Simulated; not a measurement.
Computed results, one entry a study.

```
A hypothetical structure for Re3P2N2
1.0
     6.25510   -1.45403   -0.27845
     6.25510    1.45403   -0.27845
    -2.71049    0.00000    5.17927
Re P N
3 2 2
Direct
  0.00000 0.00000 0.00000
  0.73124 0.73124 0.66138
  0.26876 0.26876 0.33862
  0.63819 0.63819 0.94273
  0.36181 0.36181 0.05727
  0.88001 0.88001 0.59847
  0.11999 0.11999 0.40153
# method: DFT, PBEsol, plane-wave PAW, files of the set soft_1, scalar-relativistic, no spin, cell and ions relaxed at zero pressure; PAW set soft_1 (and 1 further level or step)
# program: unnamed code
# settings of one run: cutoff 420 eV, 10×10×5 k-mesh, Fermi-Dirac occupations, smearing width 0.05 eV, PAW set soft 1
# cost: 2 runs, 1.7 min in all on 4 threads of Arm Neoverse V2, shared host (the runs of this entry)
# notes: This run has no spin polarisation although its electron count is odd. Bands cross the Fermi level, so it is a metal or semimetal at this level. The electron count is odd, which forces that without spin polarisation or a larger cell. Spin-orbit coupling is left out, which can matter for elements this heavy. The runs have no spin, and magnetism wasn’t tested.
# space group, relaxed: C2/m
# conventional cell: a = 12.097, b = 2.908, c = 5.846 Å; α = 90.0°, β = 116.5°, γ = 90.0°
# volume per atom: 13.15 Å³ (guess 12.04)
```

[Logs are printed without paths, hosts, clocks, repeated set-up lines and the standing remarks that a program may print on its own settings, such as how far it seeks lower states.]

[Hosts, paths, dates, database ids (printed as entryN), source tags and the programs' standing remarks are cut or masked in the printed files.]
